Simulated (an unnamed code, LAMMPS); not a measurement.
# Glassy 77SiO2-6B2O3-8CaO-8MgO (mol %) (142 atoms): cheaper and dearer calculations compared, part 2 of 3

Aim: see how far forces, energy, pressure and gap of glassy 77SiO2-6B2O3-8CaO-8MgO (mol %) (142 atoms) move when the settings change, and what each change costs. A setting counts as converged where the r.m.s. difference of forces stays under 1 % of the r.m.s. force.

unnamed code; Kohn-Sham DFT, PBE, PAW (set soft_2), plane waves.

The cell: 37 Si, 6 B, 4 Ca, 4 Mg and 91 O. The quench rate of 300 K/ps far exceeds what a furnace or splat quench reaches. The starting topology of bonds comes from the classical model. Sampling is at Γ alone, for a cell whose shortest periodic width is 12 Å.

So far. Step 3 (Plane-wave single point): The r.m.s. force component of 1.1 eV/Å and the pressure of 0.35 GPa set the scale for the differences below.

### Step 4. Charge +1 (smearing 0.025 eV, spin polarised)

One electron is taken out with the atoms held, which probes the frontier levels; spin is allowed. Besides, the occupations change to fermi-dirac smearing of 0.025 eV.

The input, input.yaml:

```yaml
crystal:
  lattice:
    - [12.28925, 0.0, 0.0]
    - [0.0, 12.28925, 0.0]
    - [0.0, 0.0, 12.28925]
  atoms:
    [... the 142 atom lines of step 3 ...]
total_charge: 1
kpoints:
  mp_grid: { grid: [1, 1, 1] }
hamiltonian:
  xc: pbe
scf:
  occupations: { method: fermi_dirac, width: 0.025 }
  lower_state_search: "off"
output:
  forces: true
  stress: true
  populations: intrinsic
  dos:
    method: { smearing: { sigma: 0.1 } }
    de: 0.1
    projected: { site_lists: { B: [B], Ca: [Ca], Mg: [Mg], O: [O], Si: [Si] } }
  eigenvalues: true
  write_density: true
  write_potential: true
  volumetric_format: npy
magnetization:
  spin_polarized: true
```

Launch:

```
dft run input.yaml --threads 4 --pin off --max-ram 8192MiB --backend cpu --events-out ev --progress --plain --runs-dir out
```

Numbers of over 12 decimals in the logs are rounded to 6 here.

Output:

```text
[...]
Crystal: 142 atoms, lattice volume = 1855.992 Å³
Basis set: ecut = 420 eV, 36257 PW (Γ), exchange–correlation on 180×180×180 points (8 copies of the dense FFT grid, shifted against one another)
Bands: 538, of which v1, the nominal top of the filled ones, is band 396 counted from 1 (395 counted from 0)
Symmetry: 1 space group operations
[...]
k-points: 1
[...]
SCF iter   1: F=—  HF=-91291.004908 eV  |F-HF|=—  |Δ(HF+E_count)|=         —  Δρ=5.89e-2 (↑5.89e-2 ↓5.89e-2)  dr2=3.38e2  dr2_m=0.00e0  M=0.000 μB ∫|m|=0.000 μB  β_m=0.30  ethr=3.10e-3  ⟨swp⟩=8.0  Hψ=2572  notcnv=0  defer=125
[...]
spin=Collinear: Resta preconditioning applied to the charge; magnetization (m = ρ↑ − ρ↓) channel mixes plain (no charge-response kernel on spin).
SCF iter   2: F=—  HF=-91229.265627 eV  |F-HF|=—  |Δ(HF+E_count)|=    6.17e1  Δρ=3.08e-2 (↑3.08e-2 ↓3.08e-2)  dr2=8.41e1  dr2_m=0.00e0  M=0.000 μB ∫|m|=0.000 μB  β_m=0.40  ethr=3.10e-3  ⟨swp⟩=3.0  Hψ=1019  notcnv=0  defer=130
SCF iter   3: F=—  HF=-91209.591621 eV  |F-HF|=—  |Δ(HF+E_count)|=    1.97e1  Δρ=1.64e-2 (↑1.64e-2 ↓1.64e-2)  dr2=2.02e1  dr2_m=0.00e0  M=0.000 μB ∫|m|=0.000 μB  β_m=0.44  ethr=3.10e-3  ⟨swp⟩=5.0  Hψ=1444  notcnv=0  defer=136
[...]
SCF iter  43: F=-91205.509777 eV  HF=-91205.509777 eV  |F-HF|=8.86e-9  |Δ(HF+E_count)|=   2.40e-9  Δρ=6.28e-7 (↑7.18e-8 ↓6.28e-7)  dr2=1.08e-8  dr2_m=1.92e-9  M=0.996 μB ∫|m|=1.079 μB  β_m=0.25  ethr=1.46e-12  ⟨swp⟩=5.0  Hψ=5345  notcnv=0
SCF iter  44: F=-91205.509777 eV  HF=-91205.509777 eV  |F-HF|=3.49e-10  |Δ(HF+E_count)|=  1.16e-10  Δρ=1.30e-7 (↑3.77e-8 ↓1.30e-7)  dr2=4.71e-10  dr2_m=8.68e-11  M=0.996 μB ∫|m|=1.079 μB  ethr=1.36e-12  ⟨swp⟩=4.5  Hψ=4557  notcnv=0
SCF 1 converged in 44 iterations: F = -91205.509777 eV  dr2 = 4.71e-10
[...]
SCF converged after 44 iterations
Magnetization: 0.9956 μB (395.9978 up, 395.0022 down)
Absolute magnetization: 1.0799 μB (∫|ρ↑−ρ↓|, with the PAW one-centre terms)
[...]
Per-site moments (μB) at R_I (Å): [(-2.939940747797955e-5, 0.653312), (-0.00061005, 0.652169), (-8.843949868484079e-5, 0.661994), (4.3919215409538376e-5, 0.667445), (1.2147468413318948e-5, 0.661416), [...]
Free energy (F): -91205.509777 eV
[...]
Internal energy: -91205.461620 eV  (E = F + TS)
E sigma→0 (E₀):  -91205.485699 eV
Entropy (-TS):   -0.048157 eV (-0.339 meV/atom)
Fermi energy:    3.528049 eV
[...]
Σ components = -91205.509777   (vs F -91205.509777, Δ=0.00e0)
--- Forces (eV/Å), atoms counted from 1 ---
  atom   1  Si    -0.01218172    -0.87595356     2.98974650
  atom   2  Si     0.40470767     0.23508197     1.79928567
  atom   3  Si    -1.39091823    -1.98756593    -0.91721096
  atom   4  Si     0.28132592     0.00789449    -2.73573400
[...]
atom 142  O     -0.26840610     0.53554957    -0.30905953
  max |Σ_I F_I| component: 1.89e-5 eV/Å
--- Stress (GPa, compression-positive) ---
        0.256080       0.418085       0.770465
        0.418088       0.332300      -0.342387
        0.770466      -0.342383       1.287906
  P = ⅓ Tr σ = 0.6254 GPa (6.254 kbar)
--- Band table (eV) ---
[...]
--- intrinsic populations: 142 sites ---
  site symbol       q [e]    m [muB]
     0     Si      2.2645    -0.0013
     1     Si      2.2582    -0.0053
     2     Si      2.2521    -0.0011
[...]
141      O      6.9441     0.0020
  spilling = 0.000000 (of n_electrons = 791.000000)
```

Elapsed: 2 min, on 4 threads of Intel Xeon Platinum 8488C (Sapphire Rapids), shared host; peak memory 5 GiB; 7.8 min of CPU time.

The program notes that spin was on with no starting moments.

Keys that differ from the reference: magnetization.spin_polarized = true, scf.lower_state_search = "off", scf.occupations.method = "fermi_dirac", scf.occupations.width = 0.025 and total_charge = 1.

Forces differ from the reference by 180 meV/Å r.m.s., 17 % of their size. It took 2 min and 44 cycles; the reference's time can't be set against it, since the two runs asked for unlike analyses. The charged cell sits on a uniform background, and 4 levels, counted over both spins, are partly filled, with a moment of 1.00 μB; smearing, self-interaction or a start without moments can each leave the charge so.

Read from the output:

* free energy: -91205.5098 eV
* free energy per atom: -642.2923 eV/atom
* SCF cycles: 44
* pressure: 0.6254 GPa
* r.m.s. force component: 1.034 eV/Å
* longest force: 4.235 eV/Å
* Fermi energy: 3.528 eV
* levels partly filled by over 2 per cent: 4
* total moment: 0.9956 μB
* absolute moment: 1.08 μB

Length of the force by element and coordination:

```tsv
element	coordination	atoms	mean length of the force (eV/Å)	spread	least	most
B	all	6	2.37	0.555	1.52	3.08
B	3	5	2.36	0.608	1.52	3.08
B	4	1	2.39	0	2.39	2.39
Ca	all	4	1.13	0.568	0.433	1.94
Ca	4	2	0.616	0.183	0.433	0.798
Ca	5	1	1.35	0	1.35	1.35
Ca	6	1	1.94	0	1.94	1.94
Mg	all	4	1.01	0.620	0.406	1.85
Mg	4	3	1.21	0.601	0.406	1.85
Mg	5	1	0.428	0	0.428	0.428
O	all	91	1.24	0.693	0.236	3.96
O	2	70	1.24	0.744	0.236	3.96
O	3	21	1.24	0.486	0.356	2.03
Si	all	37	2.23	1.05	0.492	4.24
```

Intrinsic-atomic-orbital charges by element and coordination:

```tsv
element	coordination	atoms	mean charge (e)	spread	least	most
B	all	6	0.617	0.0326	0.556	0.649
B	3	5	0.629	0.0192	0.599	0.649
B	4	1	0.556	0	0.556	0.556
Ca	all	4	1.78	0.0096	1.77	1.80
Ca	4	2	1.78	0.0089	1.77	1.79
Ca	5	1	1.80	0	1.80	1.80
Ca	6	1	1.78	0	1.78	1.78
Mg	all	4	1.65	0.0074	1.64	1.66
Mg	4	3	1.65	0.0085	1.64	1.66
Mg	5	1	1.65	0	1.65	1.65
O	all	91	-0.885	0.131	-1.21	-0.644
O	2	70	-0.866	0.0999	-1.09	-0.644
O	3	21	-0.949	0.188	-1.21	-0.676
Si	all	37	1.73	0.0359	1.66	1.80
```

Magnetic moments by element and coordination:

```tsv
element	coordination	atoms	mean moment (μB)	spread	least	most
B	all	6	-1.0e-4	1.0e-4	-2.0e-4	0
B	3	5	-1.0e-4	1.0e-4	-2.0e-4	0
B	4	1	-2.0e-4	0	-2.0e-4	-2.0e-4
Ca	all	4	-2.0e-4	3.0e-4	-6.0e-4	0
Ca	4	2	0	0	0	0
Ca	5	1	-6.0e-4	0	-6.0e-4	-6.0e-4
Ca	6	1	-4.0e-4	0	-4.0e-4	-4.0e-4
Mg	all	4	-2.0e-4	3.0e-4	-6.0e-4	0
Mg	4	3	-3.0e-4	3.0e-4	-6.0e-4	0
Mg	5	1	0	0	0	0
O	all	91	0.0081	0.0238	0	0.152
O	2	70	0.01	0.0268	0	0.152
O	3	21	0.0015	0.0028	0	0.013
Si	all	37	-1.0e-4	1.0e-4	-6.0e-4	0
```

States in the cell by windows of 1 eV, zero at the Fermi level; the larger projections on atomic orbitals stand beside the total:

```tsv
from (eV)	to (eV)	total up	total down	O p	Si p
-14	-11	0.0	0.0	0.0	0.0
-11	-10	2.2	2.2	2.9	0.1
-10	-9	9.9	9.8	13.2	0.9
-9	-8	12.0	12.0	16.3	1.7
-8	-7	15.5	15.5	22.3	3.6
-7	-6	24.9	24.8	37.4	8.3
-6	-5	18.4	18.4	28.5	5.0
-5	-4	27.9	27.6	45.6	4.4
-4	-3	41.3	41.4	72.7	4.5
-3	-2	49.6	49.4	91.9	2.8
-2	-1	44.0	43.8	83.6	1.6
-1	0	27.4	26.2	51.3	0.9
0	1	0.0	1.9	1.9	0.0
1	3	0.0	0.0	0.0	0.0
3	4	1.0	1.0	0.1	0.1
4	5	3.0	3.0	0.4	0.7
```

Between -26 and -14 eV lie 206 more states.

The stored curve holds about 750 of the 791 electrons; the rest, give or take the few that broadening carries across the Fermi level, lie in deeper levels below its range.

The levels nearest the highest filled one (over half full), pooled over k-points and spins:

```tsv
level less the highest filled one (eV)	occupation
-0.153	0.999
-0.145	0.999
-0.1	0.992
-0.0756	0.978
-0.0239	0.85
0	0.685
0.0195	0.499
3.82	0
3.82	0
4.52	0
4.52	0
4.78	0
```

Spin density in the bc plane at fractional x = 0.357, with atoms of Si and Ca and Mg and O within 0.2 Å of it.

Values in units of 1e-3 e/Å³, 13 rows by 16 columns, each cell a mean:
```
 0.0  0.0  0.0  0.0  0.0  0.0  0.0  0.0  0.0  0.0  0.0  0.0  0.0  0.0  0.0  0.0
 0.0  0.0  0.0  0.0  0.0  0.0  0.0  0.0  0.0  0.0  0.0  0.0  0.0  0.0  0.0  0.0
 0.0  0.0  0.0  0.2  0.0  0.0  0.0  0.0  0.0  0.0  0.0  0.0  0.0  0.0  0.0  0.0
 0.4  0.4  0.0  0.0 -0.1 -0.2  0.0  0.0  0.0  0.0  0.0  0.4  0.2  0.0  0.0  0.0
 0.1  0.1  0.0 -0.2 -0.5 -0.4 -0.1  0.0  0.0  0.0  0.0  0.9  0.3  0.0  0.0  0.0
 0.0 -0.1  0.0 -0.1 -0.3  0.0  0.6  0.1  0.0  0.0  0.0  0.0  0.0  0.0  0.2  0.0
 0.0  0.0  0.0  0.0  0.1  0.0  0.3  0.0  0.0  0.0  0.0  0.0  0.0  0.0  0.0  0.0
 0.0  0.0  0.0  0.5  5.8  0.8 -0.1  0.0  0.0  0.0  0.0  0.0  0.0  0.0  0.0  0.0
 0.0  0.0  0.0  0.8  3.6  0.2  0.0  0.0  0.0  0.0  0.0  0.0  0.0  0.0  0.0  0.0
 0.9  0.5  0.0  0.0  0.1  0.0  0.0  0.0  0.0  0.0  0.0  0.0  0.0  0.0  0.0  0.0
 1.2  0.6  0.0  0.0  0.0  0.0  0.0  0.0  0.0  0.0  0.0  0.0  0.0  0.0  0.0  0.0
 0.0  0.0  0.0  0.0  0.0  0.0  0.0  0.0  0.0  0.0  0.0  0.0  0.0  0.0  0.0  0.0
 0.0  0.0  0.0  0.1  0.0  0.0  0.0  0.0  0.0  0.0  0.0  0.0  0.0  0.0  0.0  0.0
```
Columns run along b (12.3 Å), rows up along c (12.3 Å). Atoms in or near the plane, at fractional coordinates: Si at (0.04, 0.57), Si at (0.60, 0.65), Si at (0.93, 0.28), Ca at (0.90, 0.77), Mg at (0.34, 0.69), O at (0.83, 0.20), O at (0.27, 0.39), O at (0.63, 0.91), O at (0.04, 0.21), O at (0.21, 0.83).

Valence density in the bc plane at fractional x = 0.357, with atoms of Si and Ca and Mg and O within 0.2 Å of it. It is the smooth field of the valence electrons, not physical close to the nuclei.

Ten steps, logarithmic in the rise over the least value, from '0' (0 e/Å³) to '9' (20 e/Å³), each cell a mean:
```
00000012222222110001234320000000000
00000011211222100001467531000000000
00000134432111000001467531000000000
00001357752110000000233210000122210
00001357642100000000011000001356541
11221123321121000000111112111467652
23442100014786101111112345421245531
24542100005997211222112466521011111
23332000001452001122112344310012222
21111000000010000011222111100023443
21122100000000000001222100000013443
11122110000000000001221100000001222
01111111122100000000010000000000000
00000012465310000000000000000000000
00000013677520000000001211000000111
10000002454310000000013432100001121
11100000111100000000012332101111111
44431011000113321000001221124442112
57752367411246642000001111246764223
56642489711246652000123321246753112
23221145310124421001256532123321001
11100012210001100001356531000000000
11000123321000000000134321000000000
00000123332111100000122210000000000
```
Columns run along b (12.3 Å), rows up along c (12.3 Å). Atoms in or near the plane, at fractional coordinates: Si at (0.04, 0.57), Si at (0.60, 0.65), Si at (0.93, 0.28), Ca at (0.90, 0.77), Mg at (0.34, 0.69), O at (0.83, 0.20), O at (0.27, 0.39), O at (0.63, 0.91), O at (0.04, 0.21), O at (0.21, 0.83).

### Step 5. Functional LDA

LDA has no gradient correction and tends to overbind.

This step: Kohn-Sham DFT, LDA, PAW (set soft_2), plane waves (unnamed code).

input.yaml, the sections that differ from step 4:

```yaml
hamiltonian:
  xc: lda
scf:
  occupations: { method: fixed }
output:
  forces: true
  stress: true
  populations: true
  dos:
    method: { smearing: { sigma: 0.1 } }
    de: 0.1
    projected: { site_lists: { B: [B], Ca: [Ca], Mg: [Mg], O: [O], Si: [Si] } }
  eigenvalues: true
# crystal, kpoints: as in step 4
# total_charge: removed
# magnetization: removed
```

Output:

```text
[...]
Crystal: 142 atoms, lattice volume = 1855.992 Å³
Basis set: ecut = 420 eV, 36257 PW (Γ)
Bands: 538, of which v1, the nominal top of the filled ones, is band 396 counted from 1 (395 counted from 0)
Symmetry: 1 space group operations
[...]
k-points: 1
[...]
SCF iter   1: F=—  HF=-88794.006677 eV  |F-HF|=—  |Δ(HF+E_count)|=         —  Δρ=1.36e-2  dr2=3.12e0  ethr=1.77e-3  ⟨swp⟩=5.0  Hψ=2088  notcnv=0  defer=140
[...]
SCF iter   9: F=—  HF=-88793.086229 eV  |F-HF|=—  |Δ(HF+E_count)|=   2.00e-6  Δρ=7.92e-6  dr2=1.07e-6  ethr=3.36e-10  ⟨swp⟩=2.0  Hψ=776  notcnv=0  defer=138
SCF iter  10: F=-88793.086229 eV  HF=-88793.086229 eV  |F-HF|=3.71e-8  |Δ(HF+E_count)|=   1.18e-7  Δρ=1.62e-6  dr2=7.35e-8  ethr=1.26e-11  ⟨swp⟩=20.0  Hψ=4085  notcnv=0
SCF 1 converged in 10 iterations: F = -88793.086229 eV  dr2 = 7.35e-8
[...]
SCF converged after 10 iterations
Free energy (F): -88793.086229 eV
[...]
Internal energy: -88793.086229 eV  (E = F + TS)
E sigma→0 (E₀):  -88793.086229 eV
Fermi energy:    3.822193 eV
[...]
Σ components = -88793.086229   (vs F -88793.086229, Δ=0.00e0)
--- Forces (eV/Å), atoms counted from 1 ---
  atom   1  Si    -0.10362657    -0.49142765     3.30159250
  atom   2  Si     1.50532413    -0.14037492     2.58513613
  atom   3  Si    -1.46998517    -2.24729226    -1.16147435
  atom   4  Si     0.03912919    -0.21611940    -2.91168688
[...]
atom 142  O     -0.17626212     0.17098276    -0.16616099
  max |Σ_I F_I| component: 1.30e-4 eV/Å
--- Stress (GPa, compression-positive) ---
       -7.209215       0.446655       0.703331
        0.446655      -6.940146      -0.474040
        0.703331      -0.474040      -6.003835
  P = ⅓ Tr σ = -6.7177 GPa (-67.177 kbar)
--- Band table (eV) ---
[...]
--- Löwdin populations: 142 sites ---
  site symbol       q [e]
     0     Si      2.2939
     1     Si      2.2996
     2     Si      2.2848
[...]
141      O      6.8255
  spilling = 0.013200 (of n_electrons = 792.000000)
```

It took 26 s on 4 threads; peak memory 2.8 GiB.

Forces differ from the reference by 176 meV/Å r.m.s., 16 % of their size; the pressure by -7.1 GPa and the gap by -0.14 eV.

### Step 6. Cutoff 500 eV

A higher cutoff tests whether the basis of the reference is converged. It goes from 420 to 500 eV.

This step: Kohn-Sham DFT, PBE, PAW (set soft_2), plane waves (unnamed code).

input.yaml: that of step 5 with these lines changed.

```diff
@@ -10,3 +10,3 @@
 hamiltonian:
-  xc: lda
+  xc: pbe
 scf:
@@ -18,3 +18,3 @@
   dos:
-    method: { smearing: { sigma: 0.1 } }
+    method: { smearing: { sigma: 0.15 } }
     de: 0.1
@@ -22 +22,3 @@
   eigenvalues: true
+basis:
+  ecutwfc: "500 eV"
```

Output:

```text
[...]
Crystal: 142 atoms, lattice volume = 1855.992 Å³
Basis set: ecut = 500 eV, 47257 PW (Γ), exchange–correlation on 180×180×180 points (8 copies of the dense FFT grid, shifted against one another)
Bands: 538, of which v1, the nominal top of the filled ones, is band 396 counted from 1 (395 counted from 0)
Symmetry: 1 space group operations
[...]
k-points: 1
[...]
SCF iter   1: F=—  HF=-91202.193591 eV  |F-HF|=—  |Δ(HF+E_count)|=         —  Δρ=2.59e-3  dr2=1.27e-1  ethr=1.77e-3  ⟨swp⟩=5.0  Hψ=2092  notcnv=0  defer=140
[...]
SCF iter   8: F=—  HF=-91202.195670 eV  |F-HF|=—  |Δ(HF+E_count)|=   1.61e-6  Δρ=6.49e-6  dr2=6.80e-7  ethr=3.03e-10  ⟨swp⟩=2.0  Hψ=704  notcnv=0  defer=138
SCF iter   9: F=-91202.195670 eV  HF=-91202.195670 eV  |F-HF|=2.51e-8  |Δ(HF+E_count)|=   6.21e-8  Δρ=1.97e-6  dr2=6.94e-8  ethr=1.26e-11  ⟨swp⟩=21.0  Hψ=4572  notcnv=0
SCF 1 converged in 9 iterations: F = -91202.195670 eV  dr2 = 6.94e-8
[...]
SCF converged after 9 iterations
Free energy (F): -91202.195670 eV
[...]
Internal energy: -91202.195670 eV  (E = F + TS)
E sigma→0 (E₀):  -91202.195670 eV
Fermi energy:    4.218196 eV
[...]
Σ components = -91202.195670   (vs F -91202.195670, Δ=0.00e0)
--- Forces (eV/Å), atoms counted from 1 ---
  atom   1  Si    -0.13811475    -0.50733724     3.37225913
  atom   2  Si     1.47998283    -0.16592153     2.67468870
  atom   3  Si    -1.43552206    -2.27427035    -1.07352848
  atom   4  Si     0.04207757    -0.22130580    -2.92943231
[...]
atom 142  O     -0.27203255     0.38420150    -0.44820559
  max |Σ_I F_I| component: 7.39e-5 eV/Å
--- Stress (GPa, compression-positive) ---
       -0.100217       0.444167       0.669785
        0.444170       0.137584      -0.404219
        0.669786      -0.404215       1.053914
  P = ⅓ Tr σ = 0.3638 GPa (3.638 kbar)
--- Band table (eV) ---
[...]
--- Löwdin populations: 142 sites ---
  site symbol       q [e]
     0     Si      2.2506
     1     Si      2.2574
     2     Si      2.2398
[...]
141      O      6.8484
  spilling = 0.012945 (of n_electrons = 792.000000)
```

Run time: 33 s. Hardware: 4 threads; peak memory 3.6 GiB.

Forces differ from the reference by 0.68 meV/Å r.m.s., 0.063 % of their size, well within a tolerance of 1 %; the energy by -3.3 meV/atom.

### Step 7. Functional r2SCAN (500 eV)

The meta-GGA r2SCAN uses the kinetic energy density as well as the density and its gradient. Besides, the cutoff goes from 420 to 500 eV.

This step: Kohn-Sham DFT, r2SCAN, PAW (set soft_2), plane waves (unnamed code).

input.yaml: that of step 6 with these lines changed.

```diff
@@ -10,3 +10,3 @@
 hamiltonian:
-  xc: pbe
+  xc: r2scan
 scf:
@@ -22,3 +22 @@
   eigenvalues: true
-basis:
-  ecutwfc: "500 eV"
```

Output:

```text
[...]
Crystal: 142 atoms, lattice volume = 1855.992 Å³
Basis set: ecut = 500 eV, 47257 PW (Γ), exchange–correlation on 360×360×360 points (64 copies of the dense FFT grid, shifted against one another)
Bands: 538, of which v1, the nominal top of the filled ones, is band 396 counted from 1 (395 counted from 0)
Symmetry: 1 space group operations
[...]
k-points: 1
[...]
SCF iter   1: F=—  HF=-91476.393968 eV  |F-HF|=—  |Δ(HF+E_count)|=         —  Δρ=8.27e-3  dr2=1.36e0  dr2_τ=1.14e1  ethr=1.77e-3  ⟨swp⟩=5.0  Hψ=2087  notcnv=0  defer=140
[...]
SCF iter   9: F=—  HF=-91480.275793 eV  |F-HF|=—  |Δ(HF+E_count)|=   3.14e-7  Δρ=2.77e-6  dr2=1.54e-7  dr2_τ=1.56e-8  ethr=2.17e-10  ⟨swp⟩=2.0  Hψ=695  notcnv=0  defer=140
SCF iter  10: F=-91480.275793 eV  HF=-91480.275793 eV  |F-HF|=1.48e-8  |Δ(HF+E_count)|=   9.45e-8  Δρ=1.41e-6  dr2=3.48e-8  dr2_τ=4.47e-9  ethr=1.26e-11  ⟨swp⟩=20.0  Hψ=4379  notcnv=0
SCF 1 converged in 10 iterations: F = -91480.275793 eV  dr2 = 3.48e-8
[...]
SCF converged after 10 iterations
Free energy (F): -91480.275793 eV
[...]
Internal energy: -91480.275793 eV  (E = F + TS)
E sigma→0 (E₀):  -91480.275793 eV
Fermi energy:    3.856306 eV
[...]
Σ components = -91480.275793   (vs F -91480.275793, Δ=0.00e0)
--- Forces (eV/Å), atoms counted from 1 ---
  atom   1  Si    -0.09351785    -0.49457802     3.42980344
  atom   2  Si     1.63500369    -0.20988788     2.68192459
  atom   3  Si    -1.53384658    -2.39027643    -1.21331542
  atom   4  Si     0.06115448    -0.15734699    -2.97419288
[...]
atom 142  O     -0.25972963     0.19624761    -0.13728598
  max |Σ_I F_I| component: 4.71e-4 eV/Å
--- Stress (GPa, compression-positive) ---
       -5.049025       0.437243       0.793840
        0.437248      -4.731503      -0.497368
        0.793843      -0.497368      -3.722360
  P = ⅓ Tr σ = -4.5010 GPa (-45.010 kbar)
--- Band table (eV) ---
[...]
--- Löwdin populations: 142 sites ---
  site symbol       q [e]
     0     Si      2.1825
     1     Si      2.1905
     2     Si      2.1708
[...]
141      O      6.8810
  spilling = 0.012778 (of n_electrons = 792.000000)
```

It took 57 s on 4 threads; peak memory 5.5 GiB.

Forces differ from the reference by 156 meV/Å r.m.s., 14 % of their size; the pressure by -4.8 GPa and the gap by +0.50 eV. It took 57 s and 10 cycles; the reference's time can't be set against it, since the two runs asked for unlike analyses.

(Part 2 of 3 ends here.)

[Logs are printed without paths, hosts, clocks, repeated set-up lines and the standing remarks that a program may print on its own settings, such as how far it seeks lower states.]

[Hosts, paths, dates, database ids (printed as entryN), source tags and the programs' standing remarks are cut or masked in the printed files.]
